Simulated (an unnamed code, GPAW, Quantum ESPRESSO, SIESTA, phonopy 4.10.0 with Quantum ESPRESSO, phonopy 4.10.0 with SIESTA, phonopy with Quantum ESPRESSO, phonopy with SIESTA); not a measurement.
# LaTa (Pm-3m): modes at Γ in several programs

Aim: the zone-centre modes of LaTa (Pm-3m) from the forces on displaced atoms, in more than one program.

Program: Quantum ESPRESSO 7.5. Level of theory: DFT PBE, plane waves, GBRV ultrasoft pseudopotentials (first level). Results are calculated unless marked as measured.

Most raw output is cut from this account.

The structure was built from a prototype and need not be the compound's stable phase.

### 1. The starting structure

Symmetry: Pm-3m, No. 221, cubic system. Conventional cell: a = 3.738 Å, b = 3.738 Å, c = 3.738 Å, α = 90.00°, β = 90.00°, γ = 90.00°. La has 8 Ta at 3.24 Å nearest. Nearest to Ta lie 8 La at 3.24 Å. Farther neighbours are not listed.

As a file:

```cif
data_structure
_symmetry_space_group_name_H-M 'Pm-3m'
_symmetry_Int_Tables_number 221
_cell_length_a 3.7385
_cell_length_b 3.7385
_cell_length_c 3.7385
_cell_angle_alpha 90.000
_cell_angle_beta 90.000
_cell_angle_gamma 90.000
_cell_volume 52.25
loop_
_atom_site_label
_atom_site_type_symbol
_atom_site_symmetry_multiplicity
_atom_site_Wyckoff_symbol
_atom_site_fract_x
_atom_site_fract_y
_atom_site_fract_z
_atom_site_occupancy
La1 La 1 a 0.00000 0.00000 0.00000 1
Ta1 Ta 1 b 0.50000 0.50000 0.50000 1
```

### 2. A first look

A cheap run with smearing and empty bands tells whether the crystal has a gap, which sets the smearing width and the k meshes later on.

This step: DFT PBE, scalar-relativistic, plane waves, PAW; PAW set soft_1 (unnamed code).

Input file input.yaml:

```yaml
crystal:
  lattice:
    - [3.73848318, 0.0, 0.0]
    - [0.0, 3.73848318, 0.0]
    - [0.0, 0.0, 3.73848318]
  atoms:
    - { symbol: La, position: [0.0, 0.0, 0.0] }
    - { symbol: Ta, position: [0.5, 0.5, 0.5] }
kpoints:
  mp_grid: { grid: [6, 6, 6] }
hamiltonian:
  xc: pbe
  pseudopotentials: { kind: paw, paw: { folder: soft_1 } }
scf:
  occupations: { method: gaussian, width: 0.1 }
output:
  forces: true
  stress: true
  eigenvalues: true
```

Launch:

```
dft run input.yaml --threads 4 --pin off --max-ram 9216MiB --backend cpu --events-out ev --progress --plain --runs-dir out
```

It took 1.4 s on 4 threads of Arm Neoverse V1, shared host; peak memory 0.34 GiB.

Numbers from this step:

| Quantity | Value |
| --- | --- |
| pressure | -3.235 GPa |
| volume per atom | 26.12 Å³ |
| gap on the k-mesh | 0 eV |

No gap opens on this mesh, so smearing is kept; the start stands at -3.2 GPa.

### 3. The level's own cell, Quantum ESPRESSO PBE

A level has its own equilibrium cell, which is sought here; levels that aren't relaxed below take the first one's cell. Plane waves with GBRV ultrasoft potentials: the basis doesn't move with the atoms and converges with the cutoff.

This step: DFT PBE, plane waves, GBRV ultrasoft pseudopotentials (Quantum ESPRESSO 7.5).

Input file relax.py:

```python
import os
import numpy as np
from ase.io import read, write
from ase.calculators.espresso import Espresso, EspressoProfile
from ase.constraints import FixSymmetry
from ase.optimize import BFGS
from ase.filters import FrechetCellFilter

def calculator(label):
    return Espresso(profile=EspressoProfile(command='mpirun -n 4 pw.x -nk 4', pseudo_dir=os.path.abspath('pseudo')), directory=label,
                    pseudopotentials={'La': 'La.upf', 'Ta': 'Ta.upf'}, kpts=(12, 12, 12),
                    input_data=dict(ecutwfc=54.0, ecutrho=324.0, occupations='smearing', smearing='fd', degauss=0.00735, conv_thr=1e-10,
                                    mixing_beta=0.7, electron_maxstep=200, tprnfor=True, tstress=True, disk_io='none'))

atoms = read('POSCAR')
atoms.set_constraint(FixSymmetry(atoms, symprec=1e-3))
atoms.calc = calculator('relax')
opt = BFGS(FrechetCellFilter(atoms), trajectory='relax.traj')
if not opt.run(fmax=0.002, steps=80):
    raise RuntimeError('relaxation not converged')
print('cell', atoms.cell.cellpar().round(4), 'volume per atom', round(atoms.get_volume() / len(atoms), 4))
```

Input file POSCAR:

```
La Ta
 1.0000000000000000
     3.7384831799999998    0.0000000000000000    0.0000000000000000
     0.0000000000000000    3.7384831799999998    0.0000000000000000
     0.0000000000000000    0.0000000000000000    3.7384831799999998
 La  Ta 
   1   1
Direct
  0.0000000000000000  0.0000000000000000  0.0000000000000000
  0.5000000000000000  0.5000000000000000  0.5000000000000000
```

Launch:

```
python relax.py
```

Relaxation path:

| step | energy less that of the first step (eV) | volume (Å³) |
| --- | --- | --- |
| 1 | 0.0000 | 52.25 |
| 2 | -0.0042 | 51.88 |
| 3 | -0.0104 | 50.57 |
| 4 | -0.0104 | 50.60 |

| conventional cell, symmetrised | before | after | change |
| --- | --- | --- | --- |
| a (Å) | 3.738 | 3.699 | -1.1 % |
| b (Å) | 3.738 | 3.699 | -1.1 % |
| c (Å) | 3.738 | 3.699 | -1.1 % |
| volume (Å³/atom) | 26.12 | 25.30 | -3.2 % |

Final coordinates:

```
CELL_PARAMETERS angstrom
3.69879 0.00000 0.00000
0.00000 3.69879 0.00000
0.00000 0.00000 3.69879
ATOMIC_POSITIONS crystal
La 0.00000 0.00000 0.00000
Ta 0.50000 0.50000 0.50000
```

Numbers from this step:

```yaml
volume_per_atom: 25.30 Å³
```

The cutoff is raised for this step, since the stress converges more slowly than the forces and a low one would shrink the cell.

### 4. Displaced cells, Quantum ESPRESSO PBE (own cell)

At the zone centre all cells move alike, so single atoms of the unit cell are moved, by 0.02 Å along the few directions that symmetry leaves unlike.

Input file forces.py:

```python
import os
import numpy as np
from ase.io import read, write
from ase.calculators.espresso import Espresso, EspressoProfile
from glob import glob

def calculator(label):
    return Espresso(profile=EspressoProfile(command='mpirun -n 4 pw.x -nk 4', pseudo_dir=os.path.abspath('pseudo')), directory=label,
                    pseudopotentials={'La': 'La.upf', 'Ta': 'Ta.upf'}, kpts=(12, 12, 12),
                    input_data=dict(ecutwfc=40.0, ecutrho=240.0, occupations='smearing', smearing='fd', degauss=0.00735, conv_thr=1e-10,
                                    mixing_beta=0.7, electron_maxstep=200, tprnfor=True, tstress=False, disk_io='none'))

forces = []
for name in sorted(glob('POSCAR-*')):
    atoms = read(name, format='vasp')
    atoms.calc = calculator(name.replace('POSCAR', 'disp'))
    forces.append(atoms.get_forces())
    print(name, 'energy', round(atoms.get_potential_energy(), 6), 'eV  largest force', round(float(abs(forces[-1]).max()), 5), 'eV/A', flush=True)
np.save('forces.npy', np.array(forces))
```

Input file POSCAR:

```
La Ta
 1.0000000000000000
     3.6987914000000002    0.0000000000000000    0.0000000000000000
     0.0000000000000000    3.6987914000000002    0.0000000000000000
     0.0000000000000000    0.0000000000000000    3.6987914000000002
 La  Ta 
   1   1
Direct
  0.0000000000000000  0.0000000000000000  0.0000000000000000
  0.5000000000000000  0.5000000000000000  0.5000000000000000
```

Input file displace.py:

```python
import phonopy
from phonopy.interface.calculator import read_crystal_structure, write_supercells_with_displacements

cell, info = read_crystal_structure('POSCAR', interface_mode='vasp')
ph = phonopy.Phonopy(cell, supercell_matrix=[1, 1, 1], primitive_matrix='P')
ph.generate_displacements(distance=0.02)
write_supercells_with_displacements('vasp', ph.supercell, ph.supercells_with_displacements)
ph.save('phonopy_disp.yaml')
print(len(ph.supercells_with_displacements), 'displaced supercells of', len(ph.supercell), 'atoms')
```

Launch:

```
python displace.py
python forces.py
```

The largest force component is 0.085 eV/Å. The forces are taken at 40 Ry, well under the cutoff of the relaxation, so they carry a larger basis error.

### 5. From forces to phonons, Quantum ESPRESSO PBE (own cell)

Forces over shifts give the constants, symmetry fills in the rest, and the drift of the forces is removed so that the acoustic modes vanish at Γ.

Input file phonons.py:

```python
import numpy as np
import phonopy

ph = phonopy.load('phonopy_disp.yaml', produce_fc=False, is_nac=False)
f = np.load('forces.npy')
ph.forces = f - f.mean(axis=1, keepdims=True)
ph.produce_force_constants()
ph.symmetrize_force_constants()
ph.run_qpoints([[0, 0, 0]])
print('THz', np.round(ph.qpoints.frequencies[0], 3))
ph.set_irreps([0, 0, 0], degeneracy_tolerance=0.05)
ph.show_irreps()
```

Launch:

```
python phonons.py
```

Worked out from the results:

```
highest optical zone-centre mode (no LO-TO term) : 121.4 cm⁻¹
lowest optical zone-centre mode                  : 121.4 cm⁻¹
```

No LO-TO term; unit eigenvectors of the mass-weighted matrix. The modes at Γ (shares of kinetic energy by element, %):

| mode | frequency (cm⁻¹) | symmetry | La % | Ta % |
| --- | --- | --- | --- | --- |
| 1 | 0.0 | T1u | 43 | 57 |
| 2 | 0.0 | T1u | 43 | 57 |
| 3 | 0.0 | T1u | 43 | 57 |
| 4 | 121.4 | T1u | 57 | 43 |
| 5 | 121.4 | T1u | 57 | 43 |
| 6 | 121.4 | T1u | 57 | 43 |

Displacements in mode 6 (121.4 cm⁻¹), the largest set to 1:
```
La1  0.00  0.00  1.00
Ta2  0.00  0.00 -0.77
```

The lowest optical mode at Γ lies at 121 cm⁻¹.

### 6. Relaxing the cell, SIESTA PBE DZP

A level has its own equilibrium cell, which is sought here; levels that aren't relaxed below take the first one's cell. Strictly confined atomic orbitals (DZP) keep the basis small; forces then carry an error of the basis and a ripple from the real-space grid.

This step: DFT PBE, numerical atomic orbitals (DZP), PseudoDojo norm-conserving pseudopotentials converted to PSML (SIESTA 5.4.2).

Input file relax.py:

```python
import os
import numpy as np
from ase.io import read, write
from ase.units import Rydberg
from ase.calculators.siesta import Siesta
from ase.calculators.siesta.parameters import Species
from ase.constraints import FixSymmetry
from ase.optimize import BFGS
from ase.filters import FrechetCellFilter

def calculator(label):
    return Siesta(label='siesta', directory=label, command='mpirun -n 4 siesta < PREFIX.fdf > PREFIX.out', xc='PBE', basis_set='DZP',
                  energy_shift=0.01 * Rydberg, mesh_cutoff=800 * Rydberg, spin='non-polarized', pseudo_path=os.path.abspath('pseudo'), symlink_pseudos=True,
                  species=[Species(symbol=e, basis_set='DZP', pseudopotential=e + '.psml') for e in ['La', 'Ta']],
                  fdf_arguments={'kgrid.MonkhorstPack': ['12 0 0 0.0', '0 12 0 0.0', '0 0 12 0.0'], 'SCF.DM.Tolerance': 1e-6, 'MaxSCFIterations': 200, 'SCF.MustConverge': True,
                                 'ElectronicTemperature': '0.1 eV', 'SCF.Mixer.Weight': 0.2, 'SCF.Mixer.History': 8, 'Diag.ParallelOverK': True,
                                 'Grid.CellSampling': ['0.5 0.5 0.0', '0.5 0.0 0.5', '0.0 0.5 0.5']})

atoms = read('POSCAR')
atoms.set_constraint(FixSymmetry(atoms, symprec=1e-3))
atoms.calc = calculator('relax')
opt = BFGS(FrechetCellFilter(atoms), trajectory='relax.traj')
if not opt.run(fmax=0.002, steps=80):
    raise RuntimeError('relaxation not converged')
print('cell', atoms.cell.cellpar().round(4), 'volume per atom', round(atoms.get_volume() / len(atoms), 4))
```

POSCAR is that of step 4.

Launch:

```
python relax.py
```

Relaxation path:

| step | energy less that of the first step (eV) | volume (Å³) |
| --- | --- | --- |
| 1 | 0.0000 | 50.60 |
| 2 | -0.0004 | 50.71 |
| 3 | -0.0008 | 51.01 |
| 4 | -0.0008 | 51.01 |

| conventional cell, symmetrised | before | after | change |
| --- | --- | --- | --- |
| a (Å) | 3.699 | 3.709 | +0.3 % |
| b (Å) | 3.699 | 3.709 | +0.3 % |
| c (Å) | 3.699 | 3.709 | +0.3 % |
| volume (Å³/atom) | 25.30 | 25.51 | +0.8 % |

Final coordinates:

```
CELL_PARAMETERS angstrom
3.70878 0.00000 0.00000
0.00000 3.70878 0.00000
0.00000 0.00000 3.70878
ATOMIC_POSITIONS crystal
La 0.00000 0.00000 0.00000
Ta 0.50000 0.50000 0.50000
```

Numbers from this step:

- volume per atom: 25.51 Å³

Its volume is 0.8 % above that of the first level.

### 7. Displaced cells, SIESTA PBE DZP (own cell)

Input file forces.py:

```python
import os
import numpy as np
from ase.io import read, write
from ase.units import Rydberg
from ase.calculators.siesta import Siesta
from ase.calculators.siesta.parameters import Species
from glob import glob

def calculator(label):
    return Siesta(label='siesta', directory=label, command='mpirun -n 4 siesta < PREFIX.fdf > PREFIX.out', xc='PBE', basis_set='DZP',
                  energy_shift=0.01 * Rydberg, mesh_cutoff=800 * Rydberg, spin='non-polarized', pseudo_path=os.path.abspath('pseudo'), symlink_pseudos=True,
                  species=[Species(symbol=e, basis_set='DZP', pseudopotential=e + '.psml') for e in ['La', 'Ta']],
                  fdf_arguments={'kgrid.MonkhorstPack': ['12 0 0 0.0', '0 12 0 0.0', '0 0 12 0.0'], 'SCF.DM.Tolerance': 1e-6, 'MaxSCFIterations': 200, 'SCF.MustConverge': True,
                                 'ElectronicTemperature': '0.1 eV', 'SCF.Mixer.Weight': 0.2, 'SCF.Mixer.History': 8, 'Diag.ParallelOverK': True,
                                 'Grid.CellSampling': ['0.5 0.5 0.0', '0.5 0.0 0.5', '0.0 0.5 0.5']})

forces = []
for name in sorted(glob('POSCAR-*')):
    atoms = read(name, format='vasp')
    atoms.calc = calculator(name.replace('POSCAR', 'disp'))
    forces.append(atoms.get_forces())
    print(name, 'energy', round(atoms.get_potential_energy(), 6), 'eV  largest force', round(float(abs(forces[-1]).max()), 5), 'eV/A', flush=True)
np.save('forces.npy', np.array(forces))
```

Input file POSCAR:

```
La Ta
 1.0000000000000000
     3.7087805000000009    0.0000000000000000    0.0000000000000000
     0.0000000000000000    3.7087805000000009    0.0000000000000000
     0.0000000000000000    0.0000000000000000    3.7087805000000009
 La  Ta 
   1   1
Direct
  0.0000000000000000  0.0000000000000000  0.0000000000000000
  0.5000000000000000  0.5000000000000000  0.5000000000000000
```

displace.py is that of step 4.

Launch:

```
python displace.py
python forces.py
```

Worked out from the results:

| Property | Result |
| --- | --- |
| net force left over, by displaced cell | 9.20e-4, 3.00e-5 eV/Å |

The largest force component is 0.10 eV/Å.

### 8. Force constants by phonopy, SIESTA PBE DZP (own cell)

phonons.py is that of step 5.

Launch:

```
python phonons.py
```

Numbers from this step:

```
highest optical zone-centre mode (no LO-TO term) : 132.4 cm⁻¹
lowest optical zone-centre mode                  : 132.4 cm⁻¹
```

No LO-TO term; unit eigenvectors of the mass-weighted matrix. The modes at Γ (shares of kinetic energy by element, %):

| mode | frequency (cm⁻¹) | symmetry | La % | Ta % |
| --- | --- | --- | --- | --- |
| 1 | 0.0 | T1u | 43 | 57 |
| 2 | 0.0 | T1u | 43 | 57 |
| 3 | 0.0 | T1u | 43 | 57 |
| 4 | 132.4 | T1u | 57 | 43 |
| 5 | 132.4 | T1u | 57 | 43 |
| 6 | 132.4 | T1u | 57 | 43 |

The highest optical mode goes from 121 cm⁻¹ in the first level to 132 cm⁻¹, in a cell 0.8 % larger, far more than the cell should explain.

### 9. Side by side: Quantum ESPRESSO PBE GBRV ultrasoft 40 (own cell) and SIESTA PBE DZP (own cell)

Both runs label their modes, so like is set beside like.

The SIESTA run has an energy shift of 0.01 Ry.

Numbers from this step:

| Quantity | Value |
| --- | --- |
| root-mean-square difference | 10.98 cm⁻¹ |
| largest difference | 10.98 cm⁻¹ |

Optical modes, paired by symmetry label. Frequencies side by side, by row:

| q (reciprocal lattice) | mode | Quantum ESPRESSO PBE GBRV ultrasoft 40 (own cell) (cm⁻¹) | SIESTA PBE DZP (own cell) (cm⁻¹) |
| --- | --- | --- | --- |
| 0 0 0 | 4 | 121.4 | 132.4 |
| 0 0 0 | 5 | 121.4 | 132.4 |
| 0 0 0 | 6 | 121.4 | 132.4 |

The largest difference on the solved modes is 11.0 cm⁻¹, 9.0 % of the first level's highest frequency, on a mode that goes from 121 to 132 cm⁻¹. With one functional a miss of this size is no scatter between programs: it points to the atomic-orbital basis or the pseudopotentials of the second run.

### 10. Displaced cells, GPAW PBE dzp

Atomic orbitals (dzp) on a grid make a smaller and less complete basis than plane waves.

This step: DFT PBE, scalar-relativistic, numerical atomic orbitals (dzp), GPAW PAW setups (GPAW 26.7.0).

Input file forces.py:

```python
import os
import numpy as np
from ase.io import read, write
from gpaw import GPAW, FermiDirac
from glob import glob
from ase.parallel import parprint, world

def calculator(label):
    return GPAW(mode='lcao', basis='dzp', h=0.14, xc='PBE', kpts={'size': (12, 12, 12), 'gamma': True},
                occupations=FermiDirac(0.1), convergence={'density': 1e-7}, maxiter=200, txt=label + '.txt')

forces = []
for name in sorted(glob('POSCAR-*')):
    atoms = read(name, format='vasp')
    atoms.calc = calculator(name.replace('POSCAR', 'disp'))
    forces.append(atoms.get_forces())
    parprint(name, 'energy', round(atoms.get_potential_energy(), 6), 'eV  largest force', round(float(abs(forces[-1]).max()), 5), 'eV/A', flush=True)
if world.rank == 0:
    np.save('forces.npy', np.array(forces))
```

Input file POSCAR:

```
La Ta
 1.0000000000000000
     3.6987914000000002    0.0000000000000000    0.0000000000000000
     0.0000000000000000    3.6987914000000002    0.0000000000000000
     0.0000000000000000    0.0000000000000000    3.6987914000000002
 La  Ta 
   1   1
Direct
  0.0000000000000000  0.0000000000000000  0.0000000000000000
  0.5000000000000000  0.5000000000000000  0.5000000000000000
```

displace.py is that of step 7.

Launch:

```
python displace.py
mpirun -n 4 gpaw python forces.py
```

The run was cut off at its time limit.

The time allotted to this level ran out, so this level gives no phonons.

[end of part 1 of 2]

[Host names and launcher messages were left out of these logs when they were recorded.]

[Logs are printed without paths, hosts, clocks, repeated set-up lines and the standing remarks that a program may print on its own settings, such as how far it seeks lower states.]

[Hosts, paths, dates, database ids (printed as entryN), source tags and the programs' standing remarks are cut or masked in the printed files.]
